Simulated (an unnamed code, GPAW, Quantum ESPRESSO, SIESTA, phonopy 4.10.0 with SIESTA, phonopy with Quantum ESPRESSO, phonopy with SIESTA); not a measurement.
## AgC: vibrational entropy S against temperature, fitted and tested on a withheld row

System: AgC, 1 Ag and 1 C in the cell, space group Fm-3m. Cell as run: a = 3.280, b = 3.280, c = 3.280 Å, angles 60.0, 60.0, 60.0°, 2 atoms.

Method: DFT PBE, numerical atomic orbitals (DZ), PseudoDojo norm-conserving pseudopotentials converted to PSML (phonopy 4.10.0 with SIESTA 5.4.2). Settings shared by all rows: grid guard on, DZ basis, cutoff 800 Ry, orbital energy shift 0.01 Ry, smearing width 0.1 eV, 7×7×7 k-mesh, 2×2×2 supercell, displacement 0.02 Å, n displaced cells 2. These are harmonic frequencies at zero temperature: anharmonic shifts and linewidths and thermal expansion are left out. The runs are without spin polarisation, although the cell has an odd electron count or an open d or f shell, so a magnetic state was not tested. The q mesh stands for a supercell only 6.6 Å across, so branches between the solved wavevectors are rough.

Harmonic thermodynamic functions per atom, summed by phonopy over a mesh off the zone centre; melting is ignored.

Computed values, one withheld:

```csv
temperature (K),vibrational entropy S (J/mol-atom/K)
0,0.00
50,2.39
100,8.77
200,20.69
300,29.51
400,36.20
500,41.54
600,45.96
700,49.72
800,53.00
900,55.91
1000,?
```

**Question.** Choose a law, fit it, and give the withheld vibrational entropy S (temperature = 1000 K).

**Law.** At high temperature the harmonic entropy is S = 3R [ln(T/θ₀) + 1] + b/T², with kθ₀ the geometric mean of ħω, so S − 3R ln T is a straight line in 1/T² (3R = 24.943 J/(mol K), T in K). Only rows from 300 K up are used. In symbols, S − 3R ln T = c0 + c1 (10⁴/T²), with vibrational entropy S in J/mol-atom/K.

**Fit.** Least squares on 7 rows: the means are 0.0413953 for 10⁴/T² and -113.467 for S − 3R ln T; the sums about the means are Sxx = 0.00744136 and Sxy = 0.0758484. So c1 = Sxy/Sxx = 10.1928 and c0 = -113.467 − c1 × 0.0413953 = -113.889.

```csv
temperature (K),10⁴/T²,S − 3R ln T,computed,fit,computed − fit
300,0.11111,-112.7617,29.51,29.515,-0.005
400,0.0625,-113.2475,36.20,36.196,0.004
500,0.04,-113.4735,41.54,41.532,0.008
600,0.027778,-113.6012,45.96,45.955,0.005
700,0.020408,-113.6862,49.72,49.725,-0.005
800,0.015625,-113.7369,53.00,53.007,-0.007
900,0.012346,-113.7649,55.91,55.912,-0.002
```

The intercept is 3R (1 − ln θ₀), so θ₀ = exp(1 − c0/3R) = 261 K, or 182 cm⁻¹.

**Prediction.** At temperature = 1000 K, 10⁴/T² = 0.01, the fit gives S − 3R ln T = -113.7871, so the law predicts 58.516 J/mol-atom/K. The computed value is 58.51 J/mol-atom/K, within one unit of its last digit of the prediction. The row lies beyond the fitted rows, so this is an extrapolation.

Run time: 1.7 min on 4 threads of Arm Neoverse V1, shared host (SIESTA, forces on displaced supercells, PBE, AgC, 2 atoms in the unit cell, k-mesh 7×7×7, basis DZ, supercell 2×2×2).

[Host names and launcher messages were left out of these logs when they were recorded.]

[Logs are printed without paths, hosts, clocks, repeated set-up lines and the standing remarks that a program may print on its own settings, such as how far it seeks lower states.]

[Hosts, paths, dates, database ids (printed as entryN), source tags and the programs' standing remarks are cut or masked in the printed files.]

[This study's Quantum ESPRESSO runs used version 7.5.]
